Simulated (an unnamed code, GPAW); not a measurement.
# propane-1,3-diamine between two Ag chains: current against bias, fitted and tested on a withheld row

System: propane-1,3-diamine between two Ag chains, 14 Ag, 10 H, 2 N and 3 C in the cell. Cell as run: a = 10.041, b = 9.000, c = 43.128 Å, angles 90.0, 90.0, 90.0°, 29 atoms.

Method: unnamed-code plane waves; relaxation of the junction with the lead ends held; PAW set soft_1; GPAW LCAO, PAW setups; Landauer transmission from Green's functions with principal layers (ASE), zero bias (GPAW 26.7.0). Settings shared by all rows: DZP basis, PBE, grid spacing 0.18 Å, smearing width 0.1 eV, energies (-2, 2, 0.025) eV, broadening 0.0001 eV, 1×1×2 SCF mesh, 11 k-points along the leads, period 10.64 Å, temperature 300 K. Semilocal functionals put molecular levels too near the Fermi level, so such conductances usually come out too high, and chain electrodes have a sharper density of states than real ones. The currents use the zero-bias T(E) throughout, which holds only while the bias is small against the distance to the nearest feature.

Current through one cell, from the zero-bias transmission. not self-consistent under bias; the bias window is split evenly.

Computed values, one withheld:

```
bias (V)  current (μA)
     0.1        0.0115
     0.2        0.0228
     0.5             ?
       1        0.1057
     1.5        0.1519
       2        0.1981
```

Q: What current should the row at bias = 0.5 V hold? Fit a suitable law to the other rows.

**Law.** With a transmission fixed at zero bias and a window split evenly, the current is odd in the bias: the first term is the conductance and the next ones follow the change of the transmission across the window. In symbols, I = c1 V + c3 V³ + c5 V⁵, with current in μA.

**Fit.** Least squares on 5 rows gives c1 = 0.111866, c3 = -0.0067541 and c5 = 8.8832e-4.

```
bias (V)  computed      fit  computed − fit
     0.1    0.0115  0.01118         0.00032
     0.2    0.0228  0.02232         0.00048
       1    0.1057  0.10600        -0.00030
     1.5    0.1519  0.15175         0.00015
       2    0.1981  0.19813        -0.00003
```

In this fit the linear term is a conductance of 0.00144 G₀ (G₀ = 77.48 μS).

**Prediction.** At bias = 0.5 V the law predicts 0.05512 μA. The computed value is 0.0559 μA, 0.00078 above the prediction (1.4 % of it). The row lies between fitted rows, so this is an interpolation. The miss is 2.6 times the rms residual of the fit, 0.00030.

Cost of the run (GPAW, transmission, PBE, LCAO, Ag14H10C3N2, 29 atoms, k-mesh 1×1×2, basis dzp, transverse mesh 1×1): 3.6 min of wall time on 1 thread of Arm Neoverse V1, shared host.

[Logs are printed without paths, hosts, clocks, repeated set-up lines and the standing remarks that a program may print on its own settings, such as how far it seeks lower states.]

[Hosts, paths, dates, database ids (printed as entryN), source tags and the programs' standing remarks are cut or masked in the printed files.]
